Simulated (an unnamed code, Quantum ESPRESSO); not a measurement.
# The work function of Ca(111), 5 layers, one monolayer of H on top sites, level by level, part 2 of 6

How much energy does it take to lift an electron out of Ca(111), 5 layers, one monolayer of H on top sites, and how far do the settings matter?

Quantum ESPRESSO 7.5; plane-wave DFT, PBE, GBRV ultrasoft pseudopotentials; geometry and cross-check by the unnamed code with PAW datasets.

So far. Step 2 (Geometry from the unnamed code): The relaxation lowers the energy by 4 meV an atom. Held were the atoms numbered 1, 2 and 3; the forces quoted are those on the free ones.

## 3. Ground state

The two faces differ, so the slab has a dipole. tefield with eamp = 0 and dipfield cancel the false field of the periodic images; the ramp (emaxpos, eopreg) must lie in the vacuum. pw.x drops all symmetry for this, which costs k-points.

Level of this step: plane-wave DFT, PBE, GBRV ultrasoft pseudopotentials (Quantum ESPRESSO 7.5).

The input, scf.in:

```
&control
  prefix = 'scf'
  outdir = './out'
  pseudo_dir = './pseudo'
  calculation = 'scf'
  tprnfor = .true.
  tefield = .true.
  dipfield = .true.
/
&system
  ibrav = 0
  nat = 6
  ntyp = 2
  ecutwfc = 40
  ecutrho = 200
  occupations = 'smearing'
  smearing = 'mv'
  degauss = 0.02
  edir = 3
  emaxpos = 0.97
  eopreg = 0.04
  eamp = 0.0
/
&electrons
  conv_thr = 1e-07
  mixing_beta = 0.4
  electron_maxstep = 120
  mixing_mode = 'local-TF'
/
ATOMIC_SPECIES
  Ca  40.0780  ca_pbe_v1.uspp.F.UPF
  H   1.0080  h_pbe_v1.4.uspp.F.UPF
CELL_PARAMETERS angstrom
  3.94565583902055 0.00000000000000 0.00000000000000
  1.97282791951028 3.41703819118220 0.00000000000000
  0.00000000000000 0.00000000000000 31.88645800830000
ATOMIC_POSITIONS crystal
  Ca  0.666666666667 0.666666666667 0.260298588100
  Ca  0.000000000000 0.000000000000 0.361332528700
  Ca  0.333333333333 0.333333333333 0.462366469200
  Ca  0.666666666667 0.666666666667 0.561769201695
  Ca  0.000000000000 -0.000000000000 0.661967916159
  H   0.000000000000 -0.000000000000 0.724041962994
K_POINTS automatic
  6 6 1 0 0 0
```

Started as:

```sh
$ OMP_NUM_THREADS=1 mpirun -n 2 pw.x -nk 2 -in scf.in > scf.out
```

What it wrote:

```text
Program PWSCF v.7.5 starts
[citation notice left out]

     Parallel version (MPI & OpenMP), running on       2 processor cores
     Number of MPI processes:                 2
     Threads/MPI process:                     1

     MPI processes distributed on     1 nodes
[...]
Current dimensions of program PWSCF are:
     Max number of different atomic species (ntypx) = 10
     Max number of k-points (npk) =  40000
     Max angular momentum in pseudopotentials (lmaxx) =  4
     Presently no symmetry can be used with electric field

     K-points division:     npool     =       2
     Subspace diagonalization in iterative solution of the eigenvalue problem:
     a serial algorithm will be used

     G-vector sticks info
     --------------------
     sticks:   dense  smooth     PW     G-vecs:    dense   smooth      PW
     Sum         769     595    199               138559    98673   17073

     Using Slab Decomposition

     bravais-lattice index     =            0
     lattice parameter (alat)  =       7.4562  a.u.
     unit-cell volume          =    2901.1616 (a.u.)^3
     number of atoms/cell      =            6
     number of atomic types    =            2
     number of electrons       =        51.00
     number of Kohn-Sham states=           31
     kinetic-energy cutoff     =      40.0000  Ry
     charge density cutoff     =     200.0000  Ry
     scf convergence threshold =      1.0E-07
     mixing beta               =       0.4000
     number of iterations used =            8  local-TF  mixing
     Exchange-correlation=  SLA  PW   PBX  PBC
                           (   1   4   3   4   0   0   0)

     celldm(1)=   7.456209  celldm(2)=   0.000000  celldm(3)=   0.000000
     celldm(4)=   0.000000  celldm(5)=   0.000000  celldm(6)=   0.000000

     crystal axes: (cart. coord. in units of alat)
               a(1) = (   1.000000   0.000000   0.000000 )
               a(2) = (   0.500000   0.866025   0.000000 )
               a(3) = (   0.000000   0.000000   8.081409 )

     reciprocal axes: (cart. coord. in units 2 pi/alat)
               b(1) = (  1.000000 -0.577350  0.000000 )
               b(2) = (  0.000000  1.154701  0.000000 )
               b(3) = (  0.000000  0.000000  0.123741 )

     PseudoPot. # 1 for Ca read from file:
     ./pseudo/ca_pbe_v1.uspp.F.UPF
     Pseudo is Ultrasoft + core correction, Zval = 10.0
     Generated by new atomic code, or converted to UPF format
     Using radial grid of  845 points,  6 beta functions with:
                l(1) =   0
                l(2) =   0
                l(3) =   1
                l(4) =   1
                l(5) =   2
                l(6) =   2
     Q(r) pseudized with  8 coefficients,  rinner =    1.500   1.500   1.500
                                                       1.500   1.500

     PseudoPot. # 2 for H  read from file:
     ./pseudo/h_pbe_v1.4.uspp.F.UPF
     Pseudo is Ultrasoft, Zval =  1.0
     Generated by new atomic code, or converted to UPF format
     Using radial grid of  615 points,  2 beta functions with:
                l(1) =   0
                l(2) =   0
     Q(r) pseudized with  8 coefficients,  rinner =    0.700

     atomic species   valence    mass     pseudopotential
     Ca               10.00    40.07800     Ca( 1.00)
     H                 1.00     1.00800     H ( 1.00)

     No symmetry found

   Cartesian axes

     site n.     atom                  positions (alat units)
         1        Ca     tau(   1) = (   1.0000000   0.5773503   2.1035793  )
         2        Ca     tau(   2) = (   0.0000000   0.0000000   2.9200759  )
         3        Ca     tau(   3) = (   0.5000000   0.2886751   3.7365725  )
         4        Ca     tau(   4) = (   1.0000000   0.5773503   4.5398866  )
         5        Ca     tau(   5) = (   0.0000000   0.0000000   5.3496334  )
         6        H      tau(   6) = (   0.0000000   0.0000000   5.8512791  )

     number of k points=    20  Marzari-Vanderbilt smearing, width (Ry)=  0.0200
                       cart. coord. in units 2pi/alat
        k(    1) = (   0.0000000   0.0000000   0.0000000), wk =   0.0555556
        k(    2) = (   0.0000000   0.1924501   0.0000000), wk =   0.1111111
        k(    3) = (   0.0000000   0.3849002   0.0000000), wk =   0.1111111
        k(    4) = (   0.0000000  -0.5773503   0.0000000), wk =   0.0555556
        k(    5) = (   0.1666667  -0.0962250   0.0000000), wk =   0.1111111
        k(    6) = (   0.1666667   0.0962250   0.0000000), wk =   0.1111111
        k(    7) = (   0.1666667   0.2886751   0.0000000), wk =   0.1111111
        k(    8) = (   0.1666667  -0.6735753   0.0000000), wk =   0.1111111
        k(    9) = (   0.1666667  -0.4811252   0.0000000), wk =   0.1111111
        k(   10) = (   0.1666667  -0.2886751   0.0000000), wk =   0.1111111
[...]
k(   20) = (  -0.5000000  -0.2886751   0.0000000), wk =   0.0555556

     Dense  grid:   138559 G-vectors     FFT dimensions: (  36,  36, 288)

     Smooth grid:    98673 G-vectors     FFT dimensions: (  30,  30, 243)

     Initial potential from superposition of free atoms

     starting charge      50.9727, renormalised to      51.0000

     negative rho (up, down):  4.483E-05 0.000E+00

     Adding external electric field

     Computed dipole along edir(3) :
        Dipole               -0.0083 Ry au,         -0.0212 Debye
        Dipole field         -0.0000 Ry au,

        Potential amp.        0.0042 Ry
        Total length         57.8464 bohr

     Starting wfcs are   51 randomized atomic wfcs

     Self-consistent Calculation

     iteration #  1     ecut=    40.00 Ry     beta= 0.40
     Davidson diagonalization with overlap
     ethr =  1.00E-02,  avg # of iterations =  3.1

     negative rho (up, down):  2.871E-04 0.000E+00

     Adding external electric field

     Computed dipole along edir(3) :
        Dipole               -0.0566 Ry au,         -0.1437 Debye
        Dipole field         -0.0002 Ry au,

        Potential amp.        0.0283 Ry
        Total length         57.8464 bohr

     total energy              =    -375.67891035 Ry
     estimated scf accuracy    <       1.70496252 Ry

     iteration #  2     ecut=    40.00 Ry     beta= 0.40
[...]
total energy              =    -375.66788267 Ry
     estimated scf accuracy    <       0.02180049 Ry

     iteration # 14     ecut=    40.00 Ry     beta= 0.40
[...]
negative rho (up, down):  4.405E-07 0.000E+00

[...]
Dipole               -0.5343 Ry au,         -1.3582 Debye
[...]
total energy              =    -375.66788048 Ry
     estimated scf accuracy    <       0.01897691 Ry

[...]
iteration # 25     ecut=    40.00 Ry     beta= 0.40
[...]
negative rho (up, down):  2.696E-04 0.000E+00

[...]
Dipole               -0.5727 Ry au,         -1.4558 Debye
[...]
total energy              =    -375.66746618 Ry
     estimated scf accuracy    <       0.00003510 Ry

     iteration # 26     ecut=    40.00 Ry     beta= 0.40
[...]
negative rho (up, down):  1.912E-04 0.000E+00

[...]
Dipole               -0.5730 Ry au,         -1.4565 Debye
[...]
total energy              =    -375.66746510 Ry
     estimated scf accuracy    <       0.00003574 Ry

     iteration # 27     ecut=    40.00 Ry     beta= 0.40
[...]
negative rho (up, down):  8.758E-05 0.000E+00

[...]
Dipole               -0.5730 Ry au,         -1.4564 Debye
[...]
total energy              =    -375.66746461 Ry
     estimated scf accuracy    <       0.00000767 Ry

     iteration # 28     ecut=    40.00 Ry     beta= 0.40
[...]
negative rho (up, down):  1.506E-04 0.000E+00

[...]
Dipole               -0.5729 Ry au,         -1.4562 Debye
[...]
total energy              =    -375.66746469 Ry
     estimated scf accuracy    <       0.00001423 Ry

     iteration # 29     ecut=    40.00 Ry     beta= 0.40
[...]
negative rho (up, down):  1.136E-04 0.000E+00

[...]
Dipole               -0.5732 Ry au,         -1.4568 Debye
[...]
total energy              =    -375.66746506 Ry
     estimated scf accuracy    <       0.00000324 Ry

     iteration # 30     ecut=    40.00 Ry     beta= 0.40
[...]
negative rho (up, down):  1.111E-04 0.000E+00

[...]
Dipole               -0.5732 Ry au,         -1.4569 Debye
[...]
total energy              =    -375.66746513 Ry
     estimated scf accuracy    <       0.00000181 Ry

     iteration # 31     ecut=    40.00 Ry     beta= 0.40
[...]
negative rho (up, down):  1.047E-04 0.000E+00

[...]
Dipole               -0.5731 Ry au,         -1.4567 Debye
[...]
total energy              =    -375.66746514 Ry
     estimated scf accuracy    <       0.00000059 Ry

     iteration # 32     ecut=    40.00 Ry     beta= 0.40
[...]
negative rho (up, down):  8.318E-05 0.000E+00

[...]
Dipole               -0.5719 Ry au,         -1.4536 Debye
[...]
End of self-consistent calculation

          k = 0.0000 0.0000 0.0000 ( 12415 PWs)   bands (ev):

   -42.5693 -42.1738 -42.1577 -42.1389 -41.5867 -23.6002 -23.4675 -23.4675
   -23.1867 -23.1502 -23.1053 -23.1053 -23.0938 -23.0938 -23.0903 -23.0708
   -23.0708 -22.6375 -22.6375 -22.4155  -3.9410  -3.5756  -2.9658  -2.2215
    -1.4922  -0.7215   0.0150   0.6242   1.1758   1.6967   2.1140

          k = 0.0000 0.1925 0.0000 ( 12467 PWs)   bands (ev):

   -42.5674 -42.1718 -42.1556 -42.1371 -41.5847 -23.5968 -23.4909 -23.4732
   -23.1796 -23.1500 -23.1290 -23.1193 -23.1112 -23.0999 -23.0922 -23.0885
   -23.0758 -22.6617 -22.6433 -22.4125  -3.5387  -3.1849  -2.5931  -1.8684
    -1.1669  -0.5372   0.1448   0.7268   1.1728   1.5249   1.6032

          k = 0.0000 0.3849 0.0000 ( 12413 PWs)   bands (ev):

   -42.5635 -42.1678 -42.1514 -42.1336 -41.5806 -23.5902 -23.5373 -23.4844
   -23.1818 -23.1703 -23.1654 -23.1486 -23.1231 -23.1201 -23.1120 -23.0941
   -23.0861 -22.7095 -22.6550 -22.4065  -2.4298  -2.1254  -1.6204  -1.0185
    -0.5065  -0.0468   0.4600   0.5585   0.7396   0.7898   0.9765

          k = 0.0000-0.5774 0.0000 ( 12320 PWs)   bands (ev):

   -42.5616 -42.1658 -42.1493 -42.1319 -41.5786 -23.5869 -23.5602 -23.4900
   -23.2031 -23.1907 -23.1816 -23.1420 -23.1290 -23.1238 -23.1179 -23.0994
   -23.0912 -22.7331 -22.6608 -22.4035  -1.0688  -1.0085  -0.8764  -0.7051
    -0.5740  -0.1802   0.0338   0.2774   0.4773   0.5590   0.6060

          k = 0.1667-0.0962 0.0000 ( 12467 PWs)   bands (ev):

   -42.5674 -42.1718 -42.1556 -42.1371 -41.5847 -23.5968 -23.4909 -23.4732
   -23.1796 -23.1500 -23.1290 -23.1193 -23.1112 -23.0999 -23.0922 -23.0885
   -23.0758 -22.6617 -22.6433 -22.4125  -3.5387  -3.1849  -2.5931  -1.8684
    -1.1669  -0.5372   0.1448   0.7268   1.1728   1.5240   1.6020

          k = 0.1667 0.0962 0.0000 ( 12467 PWs)   bands (ev):

   -42.5674 -42.1718 -42.1556 -42.1371 -41.5847 -23.5968 -23.4909 -23.4732
   -23.1796 -23.1500 -23.1290 -23.1193 -23.1112 -23.0999 -23.0922 -23.0885
   -23.0758 -22.6617 -22.6434 -22.4125  -3.5387  -3.1849  -2.5931  -1.8684
    -1.1669  -0.5372   0.1448   0.7268   1.1727   1.5240   1.6019

[...]
the Fermi energy is    -0.0445 ev

!    total energy              =    -375.66746516 Ry
     estimated scf accuracy    <       0.00000004 Ry
     smearing contrib. (-TS)   =      -0.00394938 Ry
     internal energy E=F+TS    =    -375.66351578 Ry

     The total energy is F=E-TS. E is the sum of the following terms:
     one-electron contribution =   -1865.96211952 Ry
     hartree contribution      =     925.88345771 Ry
     xc contribution           =     -59.51948174 Ry
     ewald contribution        =     623.93321117 Ry
     electric field correction =       0.00141660 Ry

     convergence has been achieved in  32 iterations

     negative rho (up, down):  8.318E-05 0.000E+00

     Forces acting on atoms (cartesian axes, Ry/au):

     atom    1 type  1   force =    -0.00000112   -0.00000074    0.00339133
     atom    2 type  1   force =    -0.00000002    0.00000028   -0.00144339
     atom    3 type  1   force =     0.00000074    0.00000041   -0.00226251
     atom    4 type  1   force =     0.00000032    0.00000063    0.00008281
     atom    5 type  1   force =     0.00000061   -0.00000029    0.00127892
     atom    6 type  2   force =    -0.00000053   -0.00000030   -0.00104716

     Total force =     0.004631     Total SCF correction =     0.000505
     SCF correction compared to forces is large: reduce conv_thr to get better values

[...]
=------------------------------------------------------------------------------=
   JOB DONE.
=------------------------------------------------------------------------------=
[key lines of the parts left out:]
Dipole field         -0.0025 Ry au,
```

This step gave:

```
free energy             : -5111.2162 eV
Fermi energy            : -0.0445 eV
dipole along the normal : -0.3026 e·Å
```

The run needed 32 iterations to bring the estimated error under 1e-07 Ry; the largest force on any atom, held or free, is 0.09 eV/Å.

## 4. Electrostatic potential

plot_num = 11 writes the bare and Hartree potential. It leaves out exchange and correlation, which fade slowly, so it flattens close to the surface.

The input, pot.in:

```
&inputpp
  prefix = 'scf'
  outdir = './out'
  filplot = 'pot.dat'
  plot_num = 11
/
```

Started as:

```sh
$ OMP_NUM_THREADS=1 mpirun -n 2 pp.x -in pot.in > pot.out
```

What it wrote:

```text
[banner, memory and clock lines left out]
Program POST-PROC v.7.5 starts

          URL

     ./out/scf.save/

     IMPORTANT: XC functional enforced from input :
     Exchange-correlation= PBE
                           (   1   4   3   4   0   0   0)
     Any further DFT definition will be discarded
     Please, verify this is what you really want

     negative rho (up, down):  8.318E-05 0.000E+00

     Adding external electric field

     Computed dipole along edir(3) :
        Dipole               -0.5719 Ry au,         -1.4536 Debye
        Dipole field         -0.0025 Ry au,

        Potential amp.        0.2866 Ry
        Total length         57.8464 bohr

     Calling punch_plot, plot_num =  11

     Adding external electric field

     Computed dipole along edir(3) :
        Dipole               -0.5719 Ry au,         -1.4536 Debye
        Dipole field         -0.0025 Ry au,

        Potential amp.        0.2866 Ry
        Total length         57.8464 bohr

     Writing data to file  pot.dat
     Message from routine chdens:
     namelist plot not found or invalid, exiting
```

Numbers from this step:

- work function of the upper face: 7.011 eV
- slope of the potential above: 2.51e-6 eV/Å
- upper vacuum line continued to the top atoms, over the Fermi level: 7.011 eV
- work function of the lower face: 2.948 eV
- slope of the potential below: -0.001667 eV/Å
- lower vacuum line continued to the bottom atoms, over the Fermi level: 2.939 eV

Electrostatic potential energy of an electron, with the sawtooth; zero at the Fermi level. Table of potential energy, planar mean by z:

z (Å), potential energy, planar mean (eV) and a bar from the least value:
```
        0        4.0 #########################
        1        2.9 #######################
        2        2.9 #######################
        3        2.9 #######################
        4        2.9 #######################
        5        2.9 #######################
        6        2.5 #######################
        7        0.6 ####################
        8       -9.3 ###
        9       -2.9 ##############
       10        1.6 #####################
       11       -5.5 ##########
       12       -6.2 ########
       13        1.6 #####################
       14       -2.3 ###############
       15       -9.6 ###
       16        1.0 ####################
       17       -0.7 #################
       18      -11.2 
       19        0.3 ###################
       20        0.6 ###################
       21      -11.3 
       22       -0.4 ##################
       23        4.2 #########################
       24        6.7 ##############################
       25        7.0 ##############################
       26        7.0 ##############################
       27        7.0 ##############################
       28        7.0 ##############################
       29        7.0 ##############################
       30        7.0 ##############################
       31        6.8 ##############################
```

Electrostatic potential energy in the ca plane at fractional y = 0.000, with atoms of Ca and H within 0.2 Å of it. With pseudopotentials it is smooth inside the atoms' cores, unlike the true potential.

Ten even steps from '0' (-25 eV) to '9' (7 eV), each cell a mean:
```
88888888888888876200005764799999999999999999
88888888888788887520136888999999999999999999
77778888877777887765567899999999999999999999
76667888776677888877778899999999999999999999
66567787766667888887788899999999999999999999
66667788766667888877778899999999999999999999
77677888777777888766678899999999999999999999
77778888887778887642347899999999999999999999
88888888888888876300005776899999999999999999
88888898888888876200004731599999999999999999
```
Columns run along c (16.0 Å, from fractional 0.44 to 0.94 of the cell; values clipped at the 3rd and 97th percentile), rows up along a (3.9 Å). Atoms in or near the plane, at fractional coordinates: Ca at (0.66, 0.00), H at (0.72, 0.00).

The vacuum is flat to 1.7 meV/Å, so its level is well defined. Inside the slab the curve depends on the local part of the pseudopotentials; only the vacuum level has a meaning of its own.

## 5. Macroscopic average

average.x takes the planar mean and smooths it over a window of one repeat.

The input, avg.in:

```
1
pot.dat
1.0
396
3
6.0879690881
```

Started as:

```sh
$ OMP_NUM_THREADS=1 average.x < avg.in > avg.out
```

What it wrote:

```text
[banner, memory and clock lines left out]
Program AVERAGE v.7.5 starts

          URL

     Reading header from file  pot.dat
     Reading data from file  pot.dat
     Output written to file avg.dat

[...]
```

This step gave:

| Property | Result |
| --- | --- |
| average.x's running mean inside the slab, on the run's own zero | -3.298 eV |
| mean potential by an exact Fourier window inside the slab, on the run's own zero | -3.298 eV |

Electrostatic potential energy of an electron, with the sawtooth; zero at the Fermi level; window 3.2216 Å. The potential energy by z:

| z (Å) | planar mean (eV) | running mean (eV) |
| --- | --- | --- |
| 0 | 3.96 | 4.58 |
| 1 | 2.95 | 3.38 |
| 2 | 2.95 | 2.95 |
| 3 | 2.95 | 2.94 |
| 4 | 2.94 | 2.92 |
| 5 | 2.89 | 2.74 |
| 6 | 2.54 | 1.79 |
| 7 | 0.652 | -1.90 |
| 8 | -9.28 | -3.47 |
| 9 | -2.91 | -3.40 |
| 10 | 1.60 | -3.29 |
| 11 | -5.50 | -3.28 |
| 12 | -6.20 | -3.27 |
| 13 | 1.60 | -3.25 |
| 14 | -2.28 | -3.25 |
| 15 | -9.61 | -3.27 |
| 16 | 1.04 | -3.43 |
| 17 | -0.660 | -3.36 |
| 18 | -11.2 | -3.28 |
| 19 | 0.334 | -3.33 |
| 20 | 0.579 | -3.41 |
| 21 | -11.4 | -3.06 |
| 22 | -0.351 | -1.77 |
| 23 | 4.22 | 3.05 |
| 24 | 6.74 | 5.95 |
| 25 | 7.00 | 6.84 |
| 26 | 7.01 | 7.00 |
| 27 | 7.01 | 7.01 |
| 28 | 7.01 | 7.01 |
| 29 | 7.01 | 7.01 |
| 30 | 7.01 | 6.78 |
| 31 | 6.79 | 5.70 |

Where the running mean is not flat inside, average.x's window, rounded to the grid, doesn't match the spacings there.

[end of part 2 of 6]

[Logs are printed without paths, hosts, clocks, repeated set-up lines and the standing remarks that a program may print on its own settings, such as how far it seeks lower states.]

[Hosts, paths, dates, database ids (printed as entryN), source tags and the programs' standing remarks are cut or masked in the printed files.]

[Maps of the electrostatic potential energy from the unnamed code leave out the sawtooth potential of an applied field or a dipole correction, so their vacuum need not be flat; planar profiles and work functions include it.]
